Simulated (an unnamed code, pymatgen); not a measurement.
**Indexing a powder pattern**

A single-phase powder gives the lines below with neutrons of λ = 2.41 Å. Its formula is TlGa2FeN2.

Simulated with pymatgen: kinematic powder neutron diffraction, constant wavelength, bound coherent scattering lengths of natural elements, Lorentz factor 1/(sin² θ cos θ), nuclear scattering alone; isotropic B of 0.45 Å² (Tl), 0.57 Å² (Ga), 0.43 Å² (Fe) and 0.62 Å² (N). Listed are lines of intensity 1 or more between 10° and 120°.

2θ in degrees (relative intensity): 19.887 (1.2), 40.407 (5.2), 46.214 (1.4), 59.132 (1.1), 59.788 (7.8), 62.400 (37), 63.668 (100), 74.653 (30), 87.372 (1.6), 89.632 (55), 91.920 (4.4), 103.422 (5.7), 116.804 (89), 118.719 (1.1), 119.397 (7.7)

Find the lattice, the cell and the symmetry.

A cell with tetragonal axes accounts for every line: 1/d² = (h² + k²)/a² + l²/c². Least squares over the listed lines gives 1/a² = 0.085534 and 1/c² = 0.020535 Å⁻².

| 2θ (°) | 1/d² obs | hkl | 1/d² calc |
| --- | --- | --- | --- |
| 19.887 | 0.02054 | 001 | 0.02053 |
| 40.407 | 0.08214 | 002 | 0.08214 |
| 46.214 | 0.10607 | 101 | 0.10607 |
| 59.132 | 0.16768 | 102 | 0.16767 |
| 59.788 | 0.17107 | 110 | 0.17107 |
| 62.400 | 0.18481 | 003 | 0.18481 |
| 63.668 | 0.19160 | 111 | 0.19160 |
| 74.653 | 0.25321 | 112 | 0.25321 |
| 87.372 | 0.32856 | 004 | 0.32856 |
| 89.632 | 0.34214 | 200 | 0.34214 |
| 91.920 | 0.35588 | 113 | 0.35588 |
| 103.422 | 0.42428 | 202 | 0.42428 |
| 116.804 | 0.49963 | 114 | 0.49963 |
| 118.719 | 0.50981 | 212 | 0.50981 |
| 119.397 | 0.51337 | 005 | 0.51337 |

Cell: a = 3.4192 Å, c = 6.9784 Å; volume 81.6 Å³.

In the true structure no condition holds for general hkl: the lattice is primitive. The space group sets no further condition on zones or rows. Absences alone leave P4, P-4, P4/m, P422, P4mm, P-42m, P-4m2 and P4/mmm; intensities must choose among them. The listed lines don't settle it: they also obey conditions that the true group lacks (for one, hk0: h+k=2n), since the lines that break them are weak, overlapped or out of range. Groups such as P4/n, P4/nmm, P42_12 and P-42_1m, each with conditions of its own, can't be excluded from this list.

In the model, 1 formula unit of TlGa2FeN2 fills the cell, 13.6 Å³ a site, density 8.70 g/cm³.

Structure used (TlGa2FeN2, P-4m2 (no. 115)):

| site | atom | x | y | z |
| --- | --- | --- | --- | --- |
| 1b | Tl | 1/2 | 1/2 | 0 |
| 2g | Ga | 0 | 1/2 | 0.6366 |
| 1a | Fe | 0 | 0 | 0 |
| 2g | N | 0 | 1/2 | 0.3579 |

A made-up structure: cell and coordinates come from a PBEsol relaxation of a made-up starting structure.

What the underlying runs cost (TlGa2FeN2), all on 4 threads of Arm Neoverse V1, shared host:

| program | run | level | atoms | k-mesh | cutoff | wall time |
| --- | --- | --- | --- | --- | --- | --- |
| pymatgen | neutron powder pattern | – | – | – | – | 1.6 s |
| unnamed code | cell relaxation | PBEsol, spin-polarised | 6 | 7×7×5 | 420 eV | 2.2 min |

[A formula made up here can match a known compound.]
